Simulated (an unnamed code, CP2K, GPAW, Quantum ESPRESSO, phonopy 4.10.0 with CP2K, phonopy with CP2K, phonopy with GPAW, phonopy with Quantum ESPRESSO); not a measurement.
# TlIn2 (P6/mmm): modes at Γ in several programs, part 2 of 2

Is this structure of TlIn2 (P6/mmm) stable at the zone centre, and do the programs agree?

Quantum ESPRESSO 7.5; DFT LDA, scalar-relativistic, plane waves, JTH PAW pseudopotentials (first level; the others are named where they enter).

So far, highest optical zone-centre mode (no LO-TO term) (cm⁻¹): step 5 (from forces to phonons, Quantum ESPRESSO LDA (own cell)) 105; step 8 (force constants by phonopy, GPAW LDA (own cell)) 105.

The structure was built from a prototype and need not be the compound's stable phase.

### 10. Forces on displaced atoms, CP2K LDA DZVP-MOLOPT-SR-GTH

Gaussian orbitals (DZVP-MOLOPT-SR-GTH) carry the states and a plane-wave grid the density; both limit the forces.

This step: DFT LDA, Gaussian and plane waves, DZVP-MOLOPT-SR-GTH basis, GTH pseudopotentials (CP2K 2026.2).

Input file forces.py:

```python
import os
import numpy as np
from ase.io import read, write
from ase.units import Rydberg
from ase.calculators.cp2k import CP2K
from glob import glob

INP = '''&FORCE_EVAL
 &DFT
  &XC
   &XC_FUNCTIONAL PADE
   &END
  &END
  &MGRID
   REL_CUTOFF 60
  &END
  &QS
   EPS_DEFAULT 1E-12
  &END
  &KPOINTS
   SCHEME MONKHORST-PACK 9 9 14
   GAMMA_CENTERED T
  &END
  &SCF
   EPS_SCF 2E-8
   SCF_GUESS ATOMIC
   ADDED_MOS 8
   &DIAGONALIZATION
   &END
   &MIXING
    METHOD BROYDEN_MIXING
    ALPHA 0.2
    NBUFFER 10
   &END
   &SMEAR
    METHOD FERMI_DIRAC
    ELECTRONIC_TEMPERATURE 1160
   &END
  &END
 &END
&END'''

def calculator(label):
    return CP2K(command='mpirun -n 4 cp2k.psmp -s', label=label, xc=None, basis_set='DZVP-MOLOPT-SR-GTH', basis_set_file='BASIS_MOLOPT',
                potential_file='GTH_POTENTIALS', pseudo_potential='GTH-PADE', cutoff=800 * Rydberg, max_scf=200,
                stress_tensor=False, print_level='MEDIUM', inp=INP)

forces = []
for name in sorted(glob('POSCAR-*')):
    atoms = read(name, format='vasp')
    atoms.calc = calculator(name.replace('POSCAR', 'disp'))
    forces.append(atoms.get_forces())
    print(name, 'energy', round(atoms.get_potential_energy(), 6), 'eV  largest force', round(float(abs(forces[-1]).max()), 5), 'eV/A', flush=True)
    atoms.calc.close()
np.save('forces.npy', np.array(forces))
```

Input file POSCAR:

```
Tl In
 1.0000000000000000
     5.3080208250476506    0.0000000000000000    0.0000000000000000
    -2.6540104125238249    4.5968808783081023    0.0000000000000000
     0.0000000000000000    0.0000000000000000    3.1351138999999986
 Tl  In 
   1   2
Direct
  0.0000000000000000  0.0000000000000000  0.0000000000000000
  0.6666666666666666  0.3333333333333333  0.5000000000000000
  0.3333333333333333  0.6666666666666666  0.5000000000000000
```

Input file displace.py:

```python
import phonopy
from phonopy.interface.calculator import read_crystal_structure, write_supercells_with_displacements

cell, info = read_crystal_structure('POSCAR', interface_mode='vasp')
ph = phonopy.Phonopy(cell, supercell_matrix=[1, 1, 1], primitive_matrix='P')
ph.generate_displacements(distance=0.02)
write_supercells_with_displacements('vasp', ph.supercell, ph.supercells_with_displacements)
ph.save('phonopy_disp.yaml')
print(len(ph.supercells_with_displacements), 'displaced supercells of', len(ph.supercell), 'atoms')
```

The run is started by

```sh
python displace.py
python forces.py
```

Numbers from this step:

- net force left over, by displaced cell: 0, 3.00e-5 eV/Å

The largest force components lie between 0.035 and 0.049 eV/Å.

### 11. From forces to phonons, CP2K LDA DZVP-MOLOPT-SR-GTH

Input file phonons.py:

```python
import numpy as np
import phonopy

ph = phonopy.load('phonopy_disp.yaml', produce_fc=False, is_nac=False)
f = np.load('forces.npy')
ph.forces = f - f.mean(axis=1, keepdims=True)
ph.produce_force_constants()
ph.symmetrize_force_constants()
ph.run_qpoints([[0, 0, 0]])
print('THz', np.round(ph.qpoints.frequencies[0], 3))
ph.set_irreps([0, 0, 0], degeneracy_tolerance=0.05)
ph.show_irreps()
```

The run is started by

```sh
python phonons.py
```

Worked out from the results:

```
highest optical zone-centre mode (no LO-TO term) : 105.5 cm⁻¹
lowest optical zone-centre mode                  : 7.13 cm⁻¹
```

No LO-TO term; unit eigenvectors of the mass-weighted matrix. Modes at Γ, with each element's share of the kinetic energy:

```
mode  frequency (cm⁻¹)  Tl %  In %
   1               0.0    47    53
   2               0.0    47    53
   3               0.0    47    53
   4               7.1     0   100
   5              36.5    53    47
   6              71.5    53    47
   7              71.5    53    47
   8             105.5     0   100
   9             105.5     0   100
```

The highest optical mode goes from 105.5 cm⁻¹ in the first level to 105.5 cm⁻¹ in the same cell.

### 12. Side by side: Quantum ESPRESSO LDA JTH PAW 40 (own cell) and CP2K LDA DZVP-MOLOPT-SR-GTH 800

Modes are paired by rank here, not by symmetry.

Numbers from this step:

* root-mean-square difference: 1.8 cm⁻¹
* largest difference: 4.06 cm⁻¹

Mode numbers are those of the first run; the acoustic modes at Γ are left out. Frequencies side by side, by row:

```csv
q (reciprocal lattice),mode,Quantum ESPRESSO LDA JTH PAW 40 (own cell) (cm⁻¹),CP2K LDA DZVP-MOLOPT-SR-GTH 800 (cm⁻¹)
0 0 0,4,11.19,7.13
0 0 0,5,36.48,36.45
0 0 0,6,70.26,71.46
0 0 0,7,70.26,71.46
0 0 0,8,105.5,105.5
0 0 0,9,105.5,105.5
```

The largest difference on the solved modes is 4.1 cm⁻¹, 3.9 % of the first level's highest frequency, between 11 and 7 cm⁻¹ as paired by rank.

### 13. The ladder

Results are set side by side.

Optical modes at the zone centre, no LO-TO term. Levels:

| level | volume (Å³/atom) | highest (cm⁻¹) | median (cm⁻¹) | lowest optical (cm⁻¹) | imaginary modes |
| --- | --- | --- | --- | --- | --- |
| Quantum ESPRESSO LDA JTH PAW 40 (own cell) | 25.5 | 105.5 | 70.3 | 11.2 | 0 |
| GPAW LDA 500 (own cell) | 25.72 | 105.2 | 70.2 | 11.7 | 0 |
| CP2K LDA DZVP-MOLOPT-SR-GTH 800 | 25.5 | 105.5 | 71.5 | 7.1 | 0 |

The highest mode spans 105.2 to 105.5 cm⁻¹ over the rows.

### 14. What came out

| Quantity | Value |
| --- | --- |
| space group after relaxation | P6/mmm |
| highest and lowest optical mode, Quantum ESPRESSO LDA JTH PAW 40 (own cell) | 106 and 11 cm⁻¹ |
| highest and lowest optical mode, GPAW LDA 500 (own cell) | 105 and 12 cm⁻¹ |
| highest and lowest optical mode, CP2K LDA DZVP-MOLOPT-SR-GTH 800 | 106 and 7 cm⁻¹ |
| highest optical zone-centre mode (no LO-TO term) (first level) | 105.5 cm⁻¹ |

**Reading.** With Quantum ESPRESSO LDA the optical modes of TlIn2 at the zone centre run from 11 to 105 cm⁻¹, so it is stable at Γ. In the first level's cell, CP2K LDA DZVP-MOLOPT-SR-GTH 800 misses Quantum ESPRESSO LDA JTH PAW 40 by 1.7 % of its highest frequency (root mean square). Each in its own relaxed cell, GPAW LDA 500 misses Quantum ESPRESSO LDA JTH PAW 40 by 1.2 % of its highest frequency (root mean square). GPAW LDA 500 (own cell) and CP2K LDA DZVP-MOLOPT-SR-GTH 800 stand 2.2 % apart by the same measure. The levels ran on unlike k meshes (9×9×12 and 9×9×14), which enters the differences in a metal. Where modes are paired by rank, a crossing of modes can hide larger changes than these shares show. No row of the table has an imaginary mode at the zone centre; other wavevectors were not solved. These are harmonic frequencies at zero temperature: anharmonic shifts and linewidths and thermal expansion are left out. Spin-orbit coupling is left out, which can matter for the heavy elements here. In a metal the frequencies hang on the k mesh and the smearing, most of all near Kohn anomalies. The runs are without spin polarisation, although the cell has an odd electron count or an open d or f shell, so a magnetic state was not tested. The unnamed code's run uses PAW files made for PBE under another functional. The structure is a hypothetical one, built on a prototype. The electrons are smeared by 0.0999611 and 0.1 eV in the forces, which acts like an electron temperature; in a metal or semimetal, modes can move by several per cent with it and with the k mesh.

[Host names and launcher messages were left out of these logs when they were recorded.]

[Logs are printed without paths, hosts, clocks, repeated set-up lines and the standing remarks that a program may print on its own settings, such as how far it seeks lower states.]

[Hosts, paths, dates, database ids (printed as entryN), source tags and the programs' standing remarks are cut or masked in the printed files.]
